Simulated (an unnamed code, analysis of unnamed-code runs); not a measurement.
## A hop of Li in Li5NbO5 (C2/m), charge −1

Aim: the barrier of one jump in Li5NbO5 (C2/m) at charge −1: V_Li hop (2.6 Å). The model is a cell of 88 host atoms with 1 Li taken out; Li is the atom that moves.

Method: plane-wave PAW DFT, PBEsol; nudged elastic band between two relaxed defect structures at fixed charge in a uniform background, in the unnamed code.

## 1. The starting structure

The cell holds 87 atoms: 39 Li, 8 Nb and 40 O. Its edges and angles: a = 10.448 Å, b = 10.448 Å, c = 11.553 Å, α = 107.3°, β = 107.3°, γ = 45.1°. It derives from Li5NbO5 (space group C2/m). Nearest the centre at fractional (0.250, 0.500, 0.499): Li36 at 1.29 Å, O17 at 1.54 Å, O32 at 1.54 Å, Li26 at 2.35 Å, Li11 at 2.37 Å, O7 at 2.49 Å, O42 at 2.51 Å, O41 at 2.60 Å. The cell carries charge −1.

The cell's shortest repeat is 8.0 Å.

## 2. Relaxation of the start point, charge −1

The ends come first: from an unrelaxed start the top is counted from too high an energy, and the barrier comes out too low. Small random displacements break the symmetry of the ideal sites, so that the defect can distort if it gains by it. The charge of −1 is set by the electron count, and a uniform background keeps the cell neutral.

The input, qm1.start/input.yaml:

```yaml
crystal:
  lattice:
    - [9.64854378, -4.00795932, 0.00669279]
    - [9.64854378, 4.00795932, 0.00669279]
    - [-3.7205883, 0.0, 10.93780668]
  atoms:
    - { symbol: Li, position: [0.35558637, 0.35558637, 0.17163026] }
    - { symbol: Li, position: [0.0, 0.0, 0.25] }
    - { symbol: Li, position: [0.1547062, 0.1547062, 0.06894537] }
    - { symbol: Li, position: [0.14441363, 0.14441363, 0.32836974] }
    - { symbol: Nb, position: [0.0, 0.0, 0.0] }
    - { symbol: O, position: [0.42680537, 0.42680537, 0.08691874] }
    - { symbol: O, position: [0.42117347, 0.42117347, 0.34089219] }
    - { symbol: O, position: [0.25, 0.25, 0.0] }
    - { symbol: O, position: [0.07882653, 0.07882653, 0.15910781] }
    - { symbol: O, position: [0.07319463, 0.07319463, 0.41308126] }
    - { symbol: Li, position: [0.35558637, 0.35558637, 0.67163026] }
    - { symbol: Li, position: [0.3452938, 0.3452938, 0.93105463] }
    - { symbol: Li, position: [0.0, 0.0, 0.75] }
    - { symbol: Li, position: [0.1547062, 0.1547062, 0.56894537] }
    - { symbol: Li, position: [0.14441363, 0.14441363, 0.82836974] }
    - { symbol: Nb, position: [0.0, 0.0, 0.5] }
    - { symbol: O, position: [0.42680537, 0.42680537, 0.58691874] }
    - { symbol: O, position: [0.42117347, 0.42117347, 0.84089219] }
    - { symbol: O, position: [0.25, 0.25, 0.5] }
    - { symbol: O, position: [0.07882653, 0.07882653, 0.65910781] }
    - { symbol: O, position: [0.07319463, 0.07319463, 0.91308126] }
    - { symbol: Li, position: [0.35558637, 0.85558637, 0.17163026] }
    - { symbol: Li, position: [0.3452938, 0.8452938, 0.43105463] }
    - { symbol: Li, position: [0.0, 0.5, 0.25] }
    - { symbol: Li, position: [0.1547062, 0.6547062, 0.06894537] }
    - { symbol: Li, position: [0.14441363, 0.64441363, 0.32836974] }
    - { symbol: Nb, position: [0.0, 0.5, 0.0] }
    - { symbol: O, position: [0.42680537, 0.92680537, 0.08691874] }
    - { symbol: O, position: [0.42117347, 0.92117347, 0.34089219] }
    - { symbol: O, position: [0.25, 0.75, 0.0] }
    - { symbol: O, position: [0.07882653, 0.57882653, 0.15910781] }
    - { symbol: O, position: [0.07319463, 0.57319463, 0.41308126] }
    - { symbol: Li, position: [0.35558637, 0.85558637, 0.67163026] }
    - { symbol: Li, position: [0.3452938, 0.8452938, 0.93105463] }
    - { symbol: Li, position: [0.0, 0.5, 0.75] }
    - { symbol: Li, position: [0.1547062, 0.6547062, 0.56894537] }
    - { symbol: Li, position: [0.14441363, 0.64441363, 0.82836974] }
    - { symbol: Nb, position: [0.0, 0.5, 0.5] }
    - { symbol: O, position: [0.42680537, 0.92680537, 0.58691874] }
    - { symbol: O, position: [0.42117347, 0.92117347, 0.84089219] }
    - { symbol: O, position: [0.25, 0.75, 0.5] }
    - { symbol: O, position: [0.07882653, 0.57882653, 0.65910781] }
    - { symbol: O, position: [0.07319463, 0.57319463, 0.91308126] }
    - { symbol: Li, position: [0.85558637, 0.35558637, 0.17163026] }
    - { symbol: Li, position: [0.8452938, 0.3452938, 0.43105463] }
    - { symbol: Li, position: [0.5, 0.0, 0.25] }
    - { symbol: Li, position: [0.6547062, 0.1547062, 0.06894537] }
    - { symbol: Li, position: [0.64441363, 0.14441363, 0.32836974] }
    - { symbol: Nb, position: [0.5, 0.0, 0.0] }
    - { symbol: O, position: [0.92680537, 0.42680537, 0.08691874] }
    - { symbol: O, position: [0.92117347, 0.42117347, 0.34089219] }
    - { symbol: O, position: [0.75, 0.25, 0.0] }
    - { symbol: O, position: [0.57882653, 0.07882653, 0.15910781] }
    - { symbol: O, position: [0.57319463, 0.07319463, 0.41308126] }
    - { symbol: Li, position: [0.85558637, 0.35558637, 0.67163026] }
    - { symbol: Li, position: [0.8452938, 0.3452938, 0.93105463] }
    - { symbol: Li, position: [0.5, 0.0, 0.75] }
    - { symbol: Li, position: [0.6547062, 0.1547062, 0.56894537] }
    - { symbol: Li, position: [0.64441363, 0.14441363, 0.82836974] }
    - { symbol: Nb, position: [0.5, 0.0, 0.5] }
    - { symbol: O, position: [0.92680537, 0.42680537, 0.58691874] }
    - { symbol: O, position: [0.92117347, 0.42117347, 0.84089219] }
    - { symbol: O, position: [0.75, 0.25, 0.5] }
    - { symbol: O, position: [0.57882653, 0.07882653, 0.65910781] }
    - { symbol: O, position: [0.57319463, 0.07319463, 0.91308126] }
    - { symbol: Li, position: [0.85558637, 0.85558637, 0.17163026] }
    - { symbol: Li, position: [0.8452938, 0.8452938, 0.43105463] }
    - { symbol: Li, position: [0.5, 0.5, 0.25] }
    - { symbol: Li, position: [0.6547062, 0.6547062, 0.06894537] }
    - { symbol: Li, position: [0.64441363, 0.64441363, 0.32836974] }
    - { symbol: Nb, position: [0.5, 0.5, 0.0] }
    - { symbol: O, position: [0.92680537, 0.92680537, 0.08691874] }
    - { symbol: O, position: [0.92117347, 0.92117347, 0.34089219] }
    - { symbol: O, position: [0.75, 0.75, 0.0] }
    - { symbol: O, position: [0.57882653, 0.57882653, 0.15910781] }
    - { symbol: O, position: [0.57319463, 0.57319463, 0.41308126] }
    - { symbol: Li, position: [0.85558637, 0.85558637, 0.67163026] }
    - { symbol: Li, position: [0.8452938, 0.8452938, 0.93105463] }
    - { symbol: Li, position: [0.5, 0.5, 0.75] }
    - { symbol: Li, position: [0.6547062, 0.6547062, 0.56894537] }
    - { symbol: Li, position: [0.64441363, 0.64441363, 0.82836974] }
    - { symbol: Nb, position: [0.5, 0.5, 0.5] }
    - { symbol: O, position: [0.92680537, 0.92680537, 0.58691874] }
    - { symbol: O, position: [0.92117347, 0.92117347, 0.84089219] }
    - { symbol: O, position: [0.75, 0.75, 0.5] }
    - { symbol: O, position: [0.57882653, 0.57882653, 0.65910781] }
    - { symbol: O, position: [0.57319463, 0.57319463, 0.91308126] }
total_charge: -1
basis:
  ecutwfc: 420
  xc_grid: 2
hamiltonian:
  xc: pbesol
kpoints:
  mp_grid: { grid: [1, 1, 1], shift: [0.25, 0.25, 0.25] }
scf:
  occupations: { method: fixed }
  max_iter: 150
output:
  forces: true
relax:
  f_tol: 0.02
  max_steps: 70
  random_displacement: { amplitude: 0.03, seed: 6596 }
```

Started as:

```sh
> dft run input.yaml --threads 32 --pin off --max-ram 84787MiB --backend cuda --events-out ev --progress --plain --runs-dir out --max-vram 78GiB
```

Numbers of over 12 decimals in the logs are rounded to 6 here.

The log of the run:

```text
[... repeated set-up lines and file paths are left out, and long positions are rounded to six places ...]
The last accepted step is kept in <dir> (removed where the run ends without a failure and the disk answers)
Engine: dft, aarch64-unknown-linux-gnu
Pseudopotentials: kind: paw
Pseudopotential: Li, paw, valence charge 3, recommended cutoff 420 eV (normal), Li.paw
Pseudopotential: Nb, paw, valence charge 13, recommended cutoff 420 eV (normal), Nb.paw
Pseudopotential: O, paw, valence charge 6, recommended cutoff 420 eV (normal), O.paw
Functional definition: PBEsol
  exchange = pbesol_x
  correlation = pbesol_c
[...]
Crystal: 87 atoms, lattice volume = 846.151 Å³
Basis set: ecut = 420 eV, 16581 PW (Γ), exchange–correlation on 144×144×160 points (8 copies of the dense FFT grid, shifted against one another)
Bands: 318, of which v1, the nominal top of the filled ones, is band 231 counted from 1 (230 counted from 0)
Symmetry: 1 space group operations
k-points: 1
Non-local potential: Li, projectors of the file, l = 0: 3, l = 1: 2, l = 2: 1
Non-local potential: Nb, projectors of the file, l = 0: 3, l = 1: 2, l = 2: 2, l = 3: 1
Non-local potential: O, projectors of the file, l = 0: 2, l = 1: 2, l = 2: 1
PAW form: soft (Blöchl's): semilocal exchange-correlation on the pseudo side does not see the compensation charge
PAW frozen core: Nb, regenerated for the run's functional, and the local potential with it (the file was generated under x = pbe(κ = 0.804, μ = 0.219515), c = pbe(β = 0.066725))
PAW frozen core: O, regenerated for the run's functional, and the local potential with it (the file was generated under x = pbe(κ = 0.804, μ = 0.219515), c = pbe(β = 0.066725))
PAW one-centre angular grid: Li, 110 points (default); XC on 64 Gauss nodes
PAW one-centre angular grid: Nb, 590 points (default); XC on 64 Gauss nodes
PAW one-centre angular grid: O, 110 points (default); XC on 64 Gauss nodes
Initial density: superposition of atomic densities (neutral atoms scaled as one to the charged cell's electrons: chi_scale 0, normalization atom), corrected by the library's trained network
Initial wavefunctions: pseudopotential atomic-orbital guess
[...]
Functional: x = pbesol(κ = 0.804, μ = 0.123457), c = pbesol(β = 0.046)
SCF iter   1: F=—  HF=-66404.465629 eV  |F-HF|=—  |Δ(HF+E_count)|=         —  Δρ=1.73e-2  dr2=1.99e0  ethr=1.77e-3  ⟨swp⟩=5.0  Hψ=911  notcnv=0  defer=85
preconditioner: auto → Resta (q_TF=auto, 2.467 Å⁻¹)  ε∞=4.0  [insulator: Δε(μ)=2.468 eV  Ē_g=13.083 eV  n_scr=206 (ndim 8)  ℏωp=22.8 eV  f_vac=0.087  ε∞_Penn≈4.0]
SCF iter   2: F=—  HF=-66403.991155 eV  |F-HF|=—  |Δ(HF+E_count)|=   4.74e-1  Δρ=5.36e-3  dr2=2.44e-1  ethr=4.30e-4  ⟨swp⟩=2.0  Hψ=466  notcnv=0  defer=83
SCF iter   3: F=—  HF=-66403.943471 eV  |F-HF|=—  |Δ(HF+E_count)|=   4.77e-2  Δρ=2.08e-3  dr2=3.22e-2  ethr=5.29e-5  ⟨swp⟩=2.0  Hψ=357  notcnv=0  defer=67
automatic band count: iteration 3 solves 300 bands in place of 318: the levels show a gap, and the empty bands left out lie too high to hold charge; the band table lists the bands solved (type scf.n_extra_bands for more)
[...]
SCF 1 converged in 8 iterations: F = -66403.937007 eV  dr2 = 4.84e-6
  greatest PAW one-centre occupation: 1.000 electrons in one spin orbital (limit 2), on the Li atom at site 36 (counted from 0), in its partial waves of l = 0
relax step   1: F+E_penalty+E_count = -66403.93700652 eV  Δ(F+E_penalty+E_count) = +0.000e0 eV  max|allowed force component| = 2.655e0 eV/Å  Δτ_max = 0.0000 Å  (8 SCF iters, dr2 threshold 1.00e-5 eV, accepted)
[... the SCF cycles and remarks between the steps are left out from here to the last step ...]
relax step   2: F+E_penalty+E_count = -66404.80308958 eV  Δ(F+E_penalty+E_count) = -8.661e-1 eV  max|allowed force component| = 7.170e-1 eV/Å  Δτ_max = 0.1194 Å  (6 SCF iters, dr2 threshold 1.00e-4 eV, accepted)
relax step   3: F+E_penalty+E_count = -66405.01471720 eV  Δ(F+E_penalty+E_count) = -2.116e-1 eV  max|allowed force component| = 5.493e-1 eV/Å  Δτ_max = 0.2000 Å  (7 SCF iters, dr2 threshold 3.21e-5 eV, accepted)
relax step   4: F+E_penalty+E_count = -66405.03241263 eV  Δ(F+E_penalty+E_count) = -1.770e-2 eV  max|allowed force component| = 2.522e-1 eV/Å  Δτ_max = 0.1176 Å  (7 SCF iters, dr2 threshold 2.20e-5 eV, accepted)
relax step   5: F+E_penalty+E_count = -66405.06443796 eV  Δ(F+E_penalty+E_count) = -3.203e-2 eV  max|allowed force component| = 1.078e-1 eV/Å  Δτ_max = 0.0731 Å  (7 SCF iters, dr2 threshold 1.34e-5 eV, accepted)
relax step   6: F+E_penalty+E_count = -66405.08887339 eV  Δ(F+E_penalty+E_count) = -2.444e-2 eV  max|allowed force component| = 4.115e-2 eV/Å  Δτ_max = 0.0526 Å  (7 SCF iters, dr2 threshold 2.13e-6 eV, accepted)
relax step   7: F+E_penalty+E_count = -66405.09708395 eV  Δ(F+E_penalty+E_count) = -8.211e-3 eV  max|allowed force component| = 5.898e-2 eV/Å  Δτ_max = 0.1241 Å  (9 SCF iters, accepted)
relax step   8: F+E_penalty+E_count = -66405.09921320 eV  Δ(F+E_penalty+E_count) = -2.129e-3 eV  max|allowed force component| = 9.025e-2 eV/Å  Δτ_max = 0.0211 Å  (7 SCF iters, dr2 threshold 5.06e-7 eV, accepted)
relax step   9: F+E_penalty+E_count = -66405.10347144 eV  Δ(F+E_penalty+E_count) = -4.258e-3 eV  max|allowed force component| = 1.560e-2 eV/Å  Δτ_max = 0.0438 Å  (6 SCF iters, dr2 threshold 8.14e-6 eV, accepted)
[...]
relax step  10: F+E_penalty+E_count = -66405.10347266 eV  Δ(F+E_penalty+E_count) = -1.213e-6 eV  max|allowed force component| = 1.537e-2 eV/Å  Δτ_max = 0.0000 Å  (4 SCF iters, accepted)
[...]
- { symbol: O, position: [0.080672, 0.575571, 0.158877] }
    - { symbol: O, position: [0.053598, 0.588098, 0.411986] }
    - { symbol: Li, position: [0.362502, 0.851601, 0.671706] }
    - { symbol: Li, position: [0.342328, 0.846773, 0.931727] }
    - { symbol: Li, position: [0.001530, 0.499107, 0.746520] }
    - { symbol: Li, position: [0.164290, 0.644010, 0.562727] }
    - { symbol: Li, position: [0.141415, 0.644009, 0.824745] }
    - { symbol: Nb, position: [0.015340, 0.487479, 0.498062] }
    - { symbol: O, position: [0.426983, 0.925902, 0.589307] }
    - { symbol: O, position: [0.420953, 0.919935, 0.842402] }
    - { symbol: O, position: [0.245816, 0.741792, 0.495953] }
    - { symbol: O, position: [0.084021, 0.575541, 0.657411] }
    - { symbol: O, position: [0.071434, 0.574950, 0.911749] }
    - { symbol: Li, position: [0.853073, 0.357300, 0.172096] }
    - { symbol: Li, position: [0.848113, 0.347755, 0.433773] }
    - { symbol: Li, position: [0.497928, 0.003358, 0.251695] }
    - { symbol: Li, position: [0.649478, 0.155593, 0.069577] }
    - { symbol: Li, position: [0.637869, 0.150449, 0.331984] }
    - { symbol: Nb, position: [0.486363, 0.012394, -0.000539] }
    - { symbol: O, position: [0.927035, 0.427529, 0.086980] }
    - { symbol: O, position: [0.922500, 0.420363, 0.339643] }
    - { symbol: O, position: [0.753321, 0.258052, 0.001517] }
    - { symbol: O, position: [0.575980, 0.080671, 0.158780] }
    - { symbol: O, position: [0.592459, 0.049743, 0.411393] }
    - { symbol: Li, position: [0.856821, 0.358106, 0.671933] }
    - { symbol: Li, position: [0.842018, 0.347068, 0.931790] }
    - { symbol: Li, position: [0.499198, 0.000490, 0.746555] }
    - { symbol: Li, position: [0.648221, 0.159227, 0.562612] }
    - { symbol: Li, position: [0.639381, 0.145547, 0.824444] }
    - { symbol: Nb, position: [0.512082, -0.009701, 0.498206] }
    - { symbol: O, position: [0.930070, 0.423829, 0.589020] }
    - { symbol: O, position: [0.920678, 0.420667, 0.842469] }
    - { symbol: O, position: [0.745920, 0.240019, 0.495086] }
    - { symbol: O, position: [0.575950, 0.083486, 0.657100] }
    - { symbol: O, position: [0.572532, 0.073566, 0.911518] }
    - { symbol: Li, position: [0.853797, 0.858058, 0.173321] }
    - { symbol: Li, position: [0.851601, 0.846673, 0.427956] }
    - { symbol: Li, position: [0.502843, 0.502591, 0.252556] }
    - { symbol: Li, position: [0.649906, 0.655248, 0.070778] }
    - { symbol: Li, position: [0.647801, 0.643264, 0.332641] }
    - { symbol: Nb, position: [0.487036, 0.511385, -0.000823] }
    - { symbol: O, position: [0.925770, 0.927375, 0.085785] }
    - { symbol: O, position: [0.923519, 0.921412, 0.338246] }
    - { symbol: O, position: [0.751914, 0.757120, -0.001535] }
    - { symbol: O, position: [0.578326, 0.578961, 0.159932] }
    - { symbol: O, position: [0.576453, 0.573347, 0.416064] }
    - { symbol: Li, position: [0.857750, 0.852721, 0.667785] }
    - { symbol: Li, position: [0.841519, 0.846437, 0.930579] }
    - { symbol: Li, position: [0.505095, 0.504287, 0.748504] }
    - { symbol: Li, position: [0.658457, 0.653423, 0.570300] }
    - { symbol: Li, position: [0.641925, 0.645404, 0.826238] }
    - { symbol: Nb, position: [0.508395, 0.487559, 0.497791] }
    - { symbol: O, position: [0.928220, 0.925827, 0.587089] }
    - { symbol: O, position: [0.920625, 0.921134, 0.841060] }
    - { symbol: O, position: [0.744671, 0.740539, 0.510053] }
    - { symbol: O, position: [0.581467, 0.578089, 0.658402] }
    - { symbol: O, position: [0.573078, 0.574751, 0.913346] }
```

It took 5.8 s on 1 × NVIDIA GB200 with 32 threads of Arm Neoverse V2, shared host; peak memory 1.3 GiB.

The steps of the relaxation:

| step | energy less that of the first step (eV) | largest force component (eV/Å) |
| --- | --- | --- |
| 1 | 0.0000 | 2.6551 |
| 5 | -1.1274 | 0.1078 |
| 9 | -1.1665 | 0.0156 |
| 10 | -1.1665 | 0.0154 |

The atoms that moved most (Å, from the sites as typed, ahead of the random displacement, the mean shift of all atoms taken out):

| atom | dx | dy | dz | length |
| --- | --- | --- | --- | --- |
| O85 | -0.182 | -0.016 | 0.112 | 0.214 |
| O19 | -0.186 | -0.024 | 0.040 | 0.192 |
| O54 | -0.036 | -0.171 | -0.016 | 0.175 |
| O7 | 0.141 | 0.000 | -0.069 | 0.157 |
| O32 | -0.043 | 0.139 | -0.010 | 0.146 |
| O63 | -0.119 | -0.023 | -0.052 | 0.132 |
| Nb38 | 0.033 | -0.111 | -0.019 | 0.117 |
| O41 | -0.106 | -0.016 | -0.042 | 0.115 |

Neighbours of Li36 at the end:

| atom | distance (Å) |
| --- | --- |
| O32 | 1.966 |
| O17 | 2.001 |
| O42 | 2.066 |
| O41 | 2.110 |
| O83 | 2.122 |
| Li11 | 2.593 |
| Li67 | 2.599 |
| Li26 | 2.607 |

Read from the output:

| Property | Result |
| --- | --- |
| free energy | -66405.1035 eV |
| r.m.s. move of the farther half of the atoms | 0.04948 Å |
| largest move from the ideal geometry of this structure, a common shift of the far atoms taken out | 0.2137 Å |

The relaxation gained 1.166 eV and ended with a largest force component of 0.015 eV/Å.

(Part 1 of 4 ends here.)

[Logs are printed without paths, hosts, clocks, repeated set-up lines and the standing remarks that a program may print on its own settings, such as how far it seeks lower states.]

[Hosts, paths, dates, database ids (printed as entryN), source tags and the programs' standing remarks are cut or masked in the printed files.]
